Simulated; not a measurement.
# IrCl3 monolayer in a perpendicular field

Wanted: the out-of-plane response of the IrCl3 monolayer. A positive field points along +c.

Main program and level: unnamed code; plane-wave DFT, PBE-D3(BJ), built-in PAW, in the first sound run; inputs show where later runs differ.

### Step 1. The starting structure

The cell holds 8 atoms: 6 Cl and 2 Ir. Its edges and angles: a = 6.028 Å, b = 6.028 Å, c = 36.449 Å, α = 90.0°, β = 90.0°, γ = 120.0°. Vacuum lies along c.

### Step 2. Relaxation

The starting cell is a guess, so the in-plane lattice and the atoms are relaxed first, with the slab cut off from its images along the normal.

input.yaml

```yaml
crystal:
  lattice:
    - [6.02825, 0.0, 0.0]
    - [-3.014125, 5.2206176404, 0.0]
    - [0.0, 0.0, 36.448882002]
  atoms:
    - { symbol: Cl, position: [0.64, 0.0, 0.4622912714] }
    - { symbol: Cl, position: [0.0, 0.64, 0.4622912714] }
    - { symbol: Cl, position: [0.36, 0.36, 0.4622912714] }
    - { symbol: Ir, position: [0.3333333333, 0.6666666667, 0.5] }
    - { symbol: Ir, position: [0.6666666667, 0.3333333333, 0.5] }
    - { symbol: Cl, position: [0.36, 0.0, 0.5377087286] }
    - { symbol: Cl, position: [0.0, 0.36, 0.5377087286] }
    - { symbol: Cl, position: [0.64, 0.64, 0.5377087286] }
  periodic: [true, true, false]
kpoints:
  mp_grid: { grid: [6, 6, 1] }
hamiltonian:
  xc: pbe
  dispersion: d3bj
scf:
  occupations: { method: fermi_dirac, width: 0.05 }
  convergence: { dr2_threshold: 1.0e-09 }
relax:
  f_tol: 0.004
  max_steps: 90
  cell: {}
output:
  write_potential: true
  write_density: true
  volumetric_format: npy
```

Launch:

```
$ dft run input.yaml --threads 4 --pin off --max-ram 6144MiB --backend cpu --events-out ev --progress --plain --runs-dir out
```

Numbers of over 12 decimals in the logs are rounded to 6 here.

The log of the run:

```text
Warning: relax.cell: scf.convergence.dr2_threshold = 1e-9 eV is looser than the 4.92204731531e-10 eV advised for a relaxation that steers and ends on the stress (1e-10 eV for each atom of the cell: 8, times the square of relax.cell.stress_2d_tol = 0.05 N/m over 12.7 Å (the atoms' height at the walk's start and 5 Å past either face), 3.922e-2 GPa, over a crystal's default 0.05). What an SCF threshold leaves in a stress goes as its square root, and in the free energy as the threshold itself, and one threshold admits the most on a small cell: [figures from the program's tests cut] Set scf.convergence.dr2_threshold to 4.92204731531e-10 eV or tighter. [rest of the remark cut]
Engine: dft, x86_64-unknown-linux-gnu
Pseudopotentials: kind: paw
Pseudopotential: Cl, paw, valence charge 7, recommended cutoff 420 eV (normal), Cl.paw
Pseudopotential: Ir, paw, valence charge 17, recommended cutoff 420 eV (normal), Ir.paw
Functional definition: PBE
  parameter kappa = 0.804
  parameter beta = 0.066725
  exchange = pbe_x(kappa = kappa, mu = beta*pi^2/3)
  correlation = pbe_c(beta = beta)
Crystal: 8 atoms, lattice volume = 1147.090 Å³
Basis set: ecut = 420 eV, 22399 PW (Γ), exchange–correlation on 90×90×500 points (8 copies of the dense FFT grid, shifted against one another)
Bands: 46, of which v1, the nominal top of the filled ones, is band 38 counted from 1 (37 counted from 0)
Symmetry: 12 space group operations
Space group: P-31m (ITA 162), of the structure as read, at distance tolerance 1.0e-4 Å
k-points: 7 of 36
Non-local potential: Cl, projectors of the file, l = 0: 2, l = 1: 2, l = 2: 2
Non-local potential: Ir, projectors of the file, l = 0: 3, l = 1: 2, l = 2: 2, l = 3: 1
PAW form: soft (Blöchl's): semilocal exchange-correlation on the pseudo side does not see the compensation charge
PAW one-centre angular grid: Cl, 110 points (default); XC on 64 Gauss nodes
PAW one-centre angular grid: Ir, 590 points (default); XC on 64 Gauss nodes
Initial density: superposition of atomic densities (neutral atoms: chi_scale 0, normalization atom), corrected by the library's trained network
Initial wavefunctions: pseudopotential atomic-orbital guess
Functional: x = pbe(κ = 0.804, μ = 0.219515), c = pbe(β = 0.066725)
SCF iter   1: F=—  HF=-30352.951215 eV  |F-HF|=—  |Δ(HF+E_count)|=         —  Δρ=7.27e-4  dr2=4.96e-3  ethr=1.77e-3  ⟨swp⟩=13.6  Hψ=2011  notcnv=0
preconditioner: auto → Resta (q_TF=auto, 1.736 Å⁻¹)  ε∞=1.8  [insulator: Δε(μ)=1.979 eV  Ē_g=9.756 eV  σ=0.050 eV  W_gap=1.00  n_scr=110 (ndim 8)  ℏωp=8.5 eV  f_vac=0.820  D(μ)=0.00/eV (n_scr^D=0)  ε∞_Penn≈1.8  vacuum switching on, ρ_ref=6.9e-3 e/Å³]
SCF iter   2: F=—  HF=-30352.955777 eV  |F-HF|=—  |Δ(HF+E_count)|=   4.56e-3  Δρ=4.02e-4  dr2=1.51e-3  ethr=6.52e-6  ⟨swp⟩=4.4  Hψ=885  notcnv=0  defer=1
SCF iter   3: F=—  HF=-30352.957752 eV  |F-HF|=—  |Δ(HF+E_count)|=   1.97e-3  Δρ=2.26e-4  dr2=8.88e-4  ethr=1.98e-6  ⟨swp⟩=2.7  Hψ=720  notcnv=0
SCF iter   4: F=—  HF=-30352.958274 eV  |F-HF|=—  |Δ(HF+E_count)|=   5.22e-4  Δρ=3.83e-5  dr2=3.07e-5  ethr=1.17e-6  ⟨swp⟩=3.7  Hψ=591  notcnv=0
SCF iter   5: F=—  HF=-30352.958238 eV  |F-HF|=—  |Δ(HF+E_count)|=   3.63e-5  Δρ=1.49e-5  dr2=2.16e-6  ethr=4.04e-8  ⟨swp⟩=3.0  Hψ=684  notcnv=0
SCF iter   6: F=—  HF=-30352.958168 eV  |F-HF|=—  |Δ(HF+E_count)|=   6.94e-5  Δρ=4.70e-6  dr2=3.21e-7  ethr=2.85e-9  ⟨swp⟩=3.1  Hψ=626  notcnv=0
SCF iter   7: F=—  HF=-30352.958169 eV  |F-HF|=—  |Δ(HF+E_count)|=   4.84e-7  Δρ=1.43e-6  dr2=2.96e-8  ethr=4.23e-10  ⟨swp⟩=2.9  Hψ=572  notcnv=0
SCF iter   8: F=-30352.958169 eV  HF=-30352.958169 eV  |F-HF|=5.36e-9  |Δ(HF+E_count)|=   1.17e-7  Δρ=2.55e-7  dr2=5.02e-10  ethr=1.32e-12  ⟨swp⟩=9.0  Hψ=2816  notcnv=0
SCF 1 converged in 8 iterations: F = -30352.958169 eV  dr2 = 5.02e-10
  greatest PAW one-centre occupation: 1.000 electrons in one spin orbital (limit 2), on the Ir atom at site 4 (counted from 0), in its partial waves of l = 0
relax step   1: F+E_penalty+E_count = -30352.95816889 eV  Δ(F+E_penalty+E_count) = +0.000e0 eV  max|allowed force component| = 3.793e-1 eV/Å  Δτ_max = 0.0000 Å  P = -0.206 N/m  Ω = 1147.090 Å³  fix = [c, alpha, beta]  reactions: c +0.000 N/m  (8 SCF iters, accepted)
Crystal: 8 atoms, lattice volume = 1154.956 Å³
Basis set: ecut = 420 eV, 22519 PW (Γ), exchange–correlation on 90×90×500 points (8 copies of the dense FFT grid, shifted against one another)
Initial density: handed on by an earlier stage of this run
Initial wavefunctions: those handed on with the density
iter 1 solved again at ethr=1.78e-4 eV; its pass at ethr=3.10e-3 eV (dr2=1.35e-1 eV) is discarded
SCF iter   1: F=—  HF=-30353.052896 eV  |F-HF|=—  |Δ(HF+E_count)|=         —  Δρ=5.52e-3  dr2=1.35e-1  ethr=1.78e-4  ⟨swp⟩=2.9  Hψ=1736  notcnv=0
preconditioner: auto → Resta (q_TF=auto, 1.734 Å⁻¹)  ε∞=1.7  [insulator: Δε(μ)=2.067 eV  Ē_g=9.872 eV  σ=0.050 eV  W_gap=1.00  n_scr=110 (ndim 8)  ℏωp=8.5 eV  f_vac=0.827  D(μ)=0.00/eV (n_scr^D=0)  ε∞_Penn≈1.7  vacuum switching on, ρ_ref=7.1e-3 e/Å³]
SCF iter   2: F=—  HF=-30353.021297 eV  |F-HF|=—  |Δ(HF+E_count)|=   3.16e-2  Δρ=2.45e-3  dr2=2.62e-2  ethr=1.78e-4  ⟨swp⟩=3.0  Hψ=564  notcnv=0
SCF iter   3: F=—  HF=-30353.018743 eV  |F-HF|=—  |Δ(HF+E_count)|=   2.55e-3  Δρ=8.29e-4  dr2=1.31e-2  ethr=3.44e-5  ⟨swp⟩=4.0  Hψ=797  notcnv=0
SCF iter   4: F=—  HF=-30353.016387 eV  |F-HF|=—  |Δ(HF+E_count)|=   2.36e-3  Δρ=2.46e-4  dr2=9.66e-4  ethr=1.72e-5  ⟨swp⟩=2.3  Hψ=494  notcnv=0
SCF iter   5: F=—  HF=-30353.016271 eV  |F-HF|=—  |Δ(HF+E_count)|=   1.16e-4  Δρ=6.95e-5  dr2=3.72e-5  ethr=1.27e-6  ⟨swp⟩=3.1  Hψ=573  notcnv=0
SCF iter   6: F=—  HF=-30353.016262 eV  |F-HF|=—  |Δ(HF+E_count)|=   9.01e-6  Δρ=1.43e-5  dr2=1.71e-6  ethr=4.90e-8  ⟨swp⟩=2.9  Hψ=738  notcnv=0
SCF iter   7: F=—  HF=-30353.016194 eV  |F-HF|=—  |Δ(HF+E_count)|=   6.85e-5  Δρ=2.94e-6  dr2=5.56e-8  ethr=2.25e-9  ⟨swp⟩=3.1  Hψ=699  notcnv=0
SCF iter   8: F=—  HF=-30353.016194 eV  |F-HF|=—  |Δ(HF+E_count)|=   6.21e-8  Δρ=5.97e-7  dr2=4.04e-9  ethr=7.32e-11  ⟨swp⟩=2.6  Hψ=632  notcnv=0
SCF iter   9: F=-30353.016194 eV  HF=-30353.016194 eV  |F-HF|=2.18e-10  |Δ(HF+E_count)|=   4.71e-9  Δρ=9.95e-8  dr2=1.01e-10  ethr=1.32e-12  ⟨swp⟩=11.0  Hψ=2481  notcnv=0
SCF 2 converged in 9 iterations: F = -30353.016194 eV  dr2 = 1.01e-10
relax step   2: F+E_penalty+E_count = -30353.01619377 eV  Δ(F+E_penalty+E_count) = -5.802e-2 eV  max|allowed force component| = 2.597e-1 eV/Å  Δτ_max = 0.1472 Å  P = -0.052 N/m  Ω = 1154.956 Å³  energy of the carried Pulay correction = -1.273e-4 eV  fix = [c, alpha, beta]  reactions: c -0.000 N/m  (9 SCF iters, accepted)
[...]
SCF iter   5: F=—  HF=-30353.060679 eV  |F-HF|=—  |Δ(HF+E_count)|=   4.83e-5  Δρ=2.74e-5  dr2=5.35e-6  ethr=2.52e-7  ⟨swp⟩=2.6  Hψ=501  notcnv=0
SCF iter   6: F=—  HF=-30353.060620 eV  |F-HF|=—  |Δ(HF+E_count)|=   5.88e-5  Δρ=5.39e-6  dr2=2.80e-7  ethr=7.04e-9  ⟨swp⟩=3.3  Hψ=690  notcnv=0
SCF iter   7: F=—  HF=-30353.060620 eV  |F-HF|=—  |Δ(HF+E_count)|=   1.22e-7  Δρ=1.66e-6  dr2=1.74e-8  ethr=3.69e-10  ⟨swp⟩=2.9  Hψ=672  notcnv=0
SCF iter   8: F=—  HF=-30353.060620 eV  |F-HF|=—  |Δ(HF+E_count)|=   1.79e-8  Δρ=3.43e-7  dr2=1.22e-9  ethr=2.30e-11  ⟨swp⟩=2.6  Hψ=620  notcnv=0
SCF iter   9: F=-30353.060620 eV  HF=-30353.060620 eV  |F-HF|=1.46e-11  |Δ(HF+E_count)|=  5.75e-10  Δρ=5.39e-8  dr2=2.59e-11  ethr=1.32e-12  ⟨swp⟩=10.6  Hψ=2525  notcnv=0
SCF 3 converged in 9 iterations: F = -30353.060620 eV  dr2 = 2.59e-11
relax step   3: F+E_penalty+E_count = -30353.06061991 eV  Δ(F+E_penalty+E_count) = -4.443e-2 eV  max|allowed force component| = 3.488e-2 eV/Å  Δτ_max = 0.0642 Å  P = +0.093 N/m  Ω = 1160.976 Å³  energy of the carried Pulay correction = -2.242e-4 eV  fix = [c, alpha, beta]  reactions: c +0.000 N/m  (9 SCF iters, accepted)
[...]
relax step   4: F+E_penalty+E_count = -30353.06112155 eV  Δ(F+E_penalty+E_count) = -5.016e-4 eV  max|allowed force component| = 1.858e-3 eV/Å  Δτ_max = 0.0050 Å  P = +0.017 N/m  Ω = 1161.018 Å³  energy of the carried Pulay correction = -2.249e-4 eV  fix = [c, alpha, beta]  reactions: c +0.000 N/m  (7 SCF iters, accepted)
Initial wavefunctions: pseudopotential atomic-orbital guess (no wavefunctions were taken with the density)
iter 1 solved again at ethr=5.73e-7 eV; its pass at ethr=3.10e-3 eV (dr2=4.35e-4 eV) is discarded
SCF iter   1: F=—  HF=-30353.060241 eV  |F-HF|=—  |Δ(HF+E_count)|=         —  Δρ=2.30e-5  dr2=2.10e-7  ethr=5.73e-7  ⟨swp⟩=5.4  Hψ=3220  notcnv=0
eigensolver tolerance schedule: the retry pair's looser diagonalisation over-reported the residual by 2073.65 of it (diagonalisation noise at 0.62 of the residual, at the tolerance the schedule requests for it); recorded, not acted on — ethr = c·dr2/N_el stays at c = 1.0e-1
preconditioner: auto → Resta (q_TF=auto, 1.732 Å⁻¹)  ε∞=1.7  [insulator: Δε(μ)=2.081 eV  Ē_g=9.866 eV  σ=0.050 eV  W_gap=1.00  n_scr=110 (ndim 8)  ℏωp=8.4 eV  f_vac=0.825  D(μ)=0.00/eV (n_scr^D=0)  ε∞_Penn≈1.7  vacuum switching on, ρ_ref=7.1e-3 e/Å³]
SCF iter   2: F=—  HF=-30353.060895 eV  |F-HF|=—  |Δ(HF+E_count)|=   6.53e-4  Δρ=1.15e-5  dr2=4.76e-8  ethr=2.76e-10  ⟨swp⟩=4.4  Hψ=1050  notcnv=0
SCF iter   3: F=—  HF=-30353.061332 eV  |F-HF|=—  |Δ(HF+E_count)|=   4.37e-4  Δρ=8.09e-7  dr2=1.77e-9  ethr=6.27e-11  ⟨swp⟩=3.0  Hψ=703  notcnv=0
iter 4 met the thresholds in force, and the SCF goes on: an eigenvalue changes by 26.19 meV, over its tolerance of 1.07 meV (output.eigenvalues, Limitations)
SCF iter   4: F=-30353.061342 eV  HF=-30353.061341 eV  |F-HF|=9.31e-7  |Δ(HF+E_count)|=   8.96e-6  Δρ=2.22e-7  dr2=6.20e-10  ethr=1.32e-12  ⟨swp⟩=26.7  Hψ=3090  notcnv=0
iter 5 met the thresholds in force, and the SCF goes on: an eigenvalue changes by 15.23 meV, over its tolerance of 1.07 meV (output.eigenvalues, Limitations)
SCF iter   5: F=-30353.061342 eV  HF=-30353.061341 eV  |F-HF|=2.70e-7  |Δ(HF+E_count)|=   6.62e-7  Δρ=1.21e-7  dr2=2.11e-10  ethr=1.00e-12  ⟨swp⟩=11.0  Hψ=2226  notcnv=0
Mixer restart at iter 5: flushing history
SCF iter   6: F=-30353.061342 eV  HF=-30353.061342 eV  |F-HF|=2.23e-9  |Δ(HF+E_count)|=   2.70e-7  Δρ=3.07e-7  dr2=2.45e-9  ethr=1.00e-12  ⟨swp⟩=3.0  Hψ=636  notcnv=0  κ⁻¹=1.0e0(r=1)
SCF iter   7: F=-30353.061342 eV  HF=-30353.061342 eV  |F-HF|=5.82e-11  |Δ(HF+E_count)|=  4.87e-10  Δρ=1.17e-8  dr2=3.36e-12  ethr=1.00e-12  ⟨swp⟩=11.4  Hψ=2374  notcnv=0
SCF 5 converged in 7 iterations: F = -30353.061342 eV  dr2 = 3.36e-12
relax step   5: F+E_penalty+E_count = -30353.06134176 eV  Δ(F+E_penalty+E_count) = -2.202e-4 eV  max|allowed force component| = 1.854e-3 eV/Å  Δτ_max = 0.0000 Å  P = +0.017 N/m  Ω = 1161.018 Å³  fix = [c, alpha, beta]  reactions: c +0.000 N/m  stress off target by 1.69e-2 N/m on what of the cell is left free  SCF on the basis re-selected at this cell (its energy is not comparable with the rows above)  (7 SCF iters)
basis re-selected at this cell: Δ(F+E_penalty+E_count) = -2.202e-4 eV, ΔP = -0.000 N/m vs the last step (what re-selecting the basis moved, of the pressure what is left beyond the Pulay correction that the steps carried, after the strain that the cell walked since its last selection, with what the two solves' SCF thresholds leave and, on support functions, any second-order correction that the steps lacked; it is no m [...]
SCF converged after 7 iterations
an eigenvalue changed by more than its tolerance at an iteration that met the thresholds in force, so the SCF went on 2 times, its first undamped step at iteration 5: the last check found none over its tolerance
Free energy (F): -30353.061342 eV
Harris-Foulkes:  -30353.061342 eV  (|F-HF|=5.82e-11)
Internal energy: -30353.061342 eV  (E = F + TS)
E sigma→0 (E₀):  -30353.061342 eV
Fermi energy:    -5.109795 eV
--- Per-component energies (eV) ---
  E_band       = -1752.739917
  E_kinetic    = 2213.348304
  E_local      = -135062.352114  (includes V_loc(G=0)·N_el)
  E_nonlocal   = 318.185171
  E_hartree    = 66275.363351
  E_xc         = -1174.575303
  E_vxc        = -1326.892581  (∫ρ·V_xc dr)
  E_paw        = -22403.085082  (= ΣΔE_a)
  E_vpaw       = -445.756333  (= ΣTr[D̂ρ^β])
  E_aug_tail   = 0.000674  (compensation charges beyond the density's cutoff)
  E_ewald      = 59481.525769
  E_disp       = -1.472112  (pairwise vdW)
  E_smearing   = -0.000000  (= −TS)
  E_closure    = 0.000000  (closes the sum)
  Σ components = -30353.061342   (vs F -30353.061342, Δ=0.00e0)
--- Forces (eV/Å), atoms counted from 1 ---
  atom   1  Cl     0.00185387    -0.00000000     0.00032375
  atom   2  Cl    -0.00092693     0.00160550     0.00032375
  atom   3  Cl    -0.00092693    -0.00160550     0.00032375
  atom   4  Ir     0.00000000     0.00000000    -0.00000000
  atom   5  Ir     0.00000000    -0.00000000     0.00000000
  atom   6  Cl    -0.00185387     0.00000000    -0.00032375
  atom   7  Cl     0.00092693    -0.00160550    -0.00032375
  atom   8  Cl     0.00092693     0.00160550    -0.00032375
  max |Σ_I F_I| component: 3.47e-18 eV/Å
--- 2D stress c σ (N/m, compression-positive) ---
        0.016880       0.000000      -0.000000
        0.000000       0.016880      -0.000000
       -0.000000      -0.000000       0.000000
  P = ½ c Tr σ = 0.0169 N/m
--- Band table (eV; the first three rows and the last of 7) ---
  k-point 0: bands = [... 34 lower, -6.8071, -6.5290, -6.2545, -6.2545, -3.9573, -3.9573, -3.7075, -3.7075, ... 4 higher]
  k-point 1: bands = [... 34 lower, -6.7133, -6.4347, -6.2788, -6.2481, -3.9742, -3.9535, -3.8337, -3.7253, ... 4 higher]
  k-point 2: bands = [... 34 lower, -6.6984, -6.3507, -6.2361, -6.1823, -4.0191, -3.9875, -3.8779, -3.7883, ... 4 higher]
  k-point 6: bands = [... 34 lower, -6.7407, -6.4368, -6.2087, -6.2087, -4.0210, -3.9216, -3.9216, -3.6962, ... 4 higher]
  ° read free of the cell's end (the report's vacuum.weakly_bound_levels)
--- Relaxed structure (4 steps of the walk, 4 accepted, 1 SCFs on fresh bases) ---
  F+E_penalty+E_count = -30353.06134176 eV   max|allowed force component| = 1.854e-3 eV/Å   (the final SCF, on the basis selected at the relaxed cell)
  cell:  # Å, volume = 1161.0179 Å³
    - [6.064738, 0.0, 0]
    - [-3.032369, 5.252217, 0]
    - [0, 0, 36.448882002]
  atoms:
    - { symbol: Cl, position: [0.648808, 1.6614159429706395e-19, 0.464357] }
    - { symbol: Cl, position: [0, 0.648808, 0.464357] }
    - { symbol: Cl, position: [0.351192, 0.351192, 0.464357] }
    - { symbol: Ir, position: [0.333333, 0.666667, 0.500000] }
    - { symbol: Ir, position: [0.666667, 0.333333, 0.500000] }
    - { symbol: Cl, position: [0.351192, 1.6614159429706395e-19, 0.535643] }
    - { symbol: Cl, position: [0, 0.351192, 0.535643] }
    - { symbol: Cl, position: [0.648808, 0.648808, 0.535643] }
```

Wall time 30 s (4 threads of Intel Xeon Platinum 8488C (Sapphire Rapids), shared host); peak memory 1.9 GiB; 1.9 min of CPU time.

The steps of the relaxation:

| step | energy less that of the first step (eV) | largest force component (eV/Å) | volume (Å³) |
| --- | --- | --- | --- |
| 1 | 0.0000 | 0.3793 | 1147.09 |
| 2 | -0.0580 | 0.2597 | 1154.96 |
| 3 | -0.1025 | 0.0349 | 1160.98 |
| 4 | -0.1030 | 0.0019 | 1161.02 |
| 5* | -0.1032 | 0.0019 | 1161.02 |

Relaxation steps marked * repeat the geometry before them on a plane-wave basis chosen anew for their cell, so energy and pressure can jump there.

The run keeps the 12 symmetry operations that it works with, so distortions that break them were not tested.

| cell as run | before | after | change |
| --- | --- | --- | --- |
| a (Å) | 6.028 | 6.065 | +0.6 % |
| b (Å) | 6.028 | 6.065 | +0.6 % |

The atoms that moved most (Å, along periodic axes as changes of fractional coordinates times the final cell, across vacuum about the mean position):

| atom | dx | dy | dz | length |
| --- | --- | --- | --- | --- |
| Cl1 | 0.053 | 0.000 | 0.075 | 0.092 |
| Cl2 | -0.027 | 0.046 | 0.075 | 0.092 |
| Cl3 | -0.027 | -0.046 | 0.075 | 0.092 |
| Cl8 | 0.027 | 0.046 | -0.075 | 0.092 |
| Cl7 | 0.027 | -0.046 | -0.075 | 0.092 |
| Cl6 | -0.053 | 0.000 | -0.075 | 0.092 |

The relaxed structure:

```cif
data_structure
_symmetry_space_group_name_H-M 'P 1'
_symmetry_Int_Tables_number 1
_cell_length_a 6.0647
_cell_length_b 6.0647
_cell_length_c 36.4489
_cell_angle_alpha 90.000
_cell_angle_beta 90.000
_cell_angle_gamma 120.000
_cell_volume 1161.02
loop_
_atom_site_label
_atom_site_type_symbol
_atom_site_fract_x
_atom_site_fract_y
_atom_site_fract_z
_atom_site_occupancy
Cl1 Cl 0.64881 0.00000 0.46436 1
Cl2 Cl 0.00000 0.64881 0.46436 1
Cl3 Cl 0.35119 0.35119 0.46436 1
Ir4 Ir 0.33333 0.66667 0.50000 1
Ir5 Ir 0.66667 0.33333 0.50000 1
Cl6 Cl 0.35119 0.00000 0.53564 1
Cl7 Cl 0.00000 0.35119 0.53564 1
Cl8 Cl 0.64881 0.64881 0.53564 1
```

Numbers from this step:

- gap on the k-mesh: 2.081 eV

The lattice constant a goes from 6.028 to 6.065 Å.

(Continued in part 2 of 4.)

[Logs are printed without paths, hosts, clocks, repeated set-up lines and the standing remarks that a program may print on its own settings, such as how far it seeks lower states.]

[Hosts, paths, dates, database ids (printed as entryN), source tags and the programs' standing remarks are cut or masked in the printed files.]

[Maps of the electrostatic potential energy from the program leave out the sawtooth potential of an applied field or a dipole correction, so their vacuum need not be flat; planar profiles and work functions include it.]
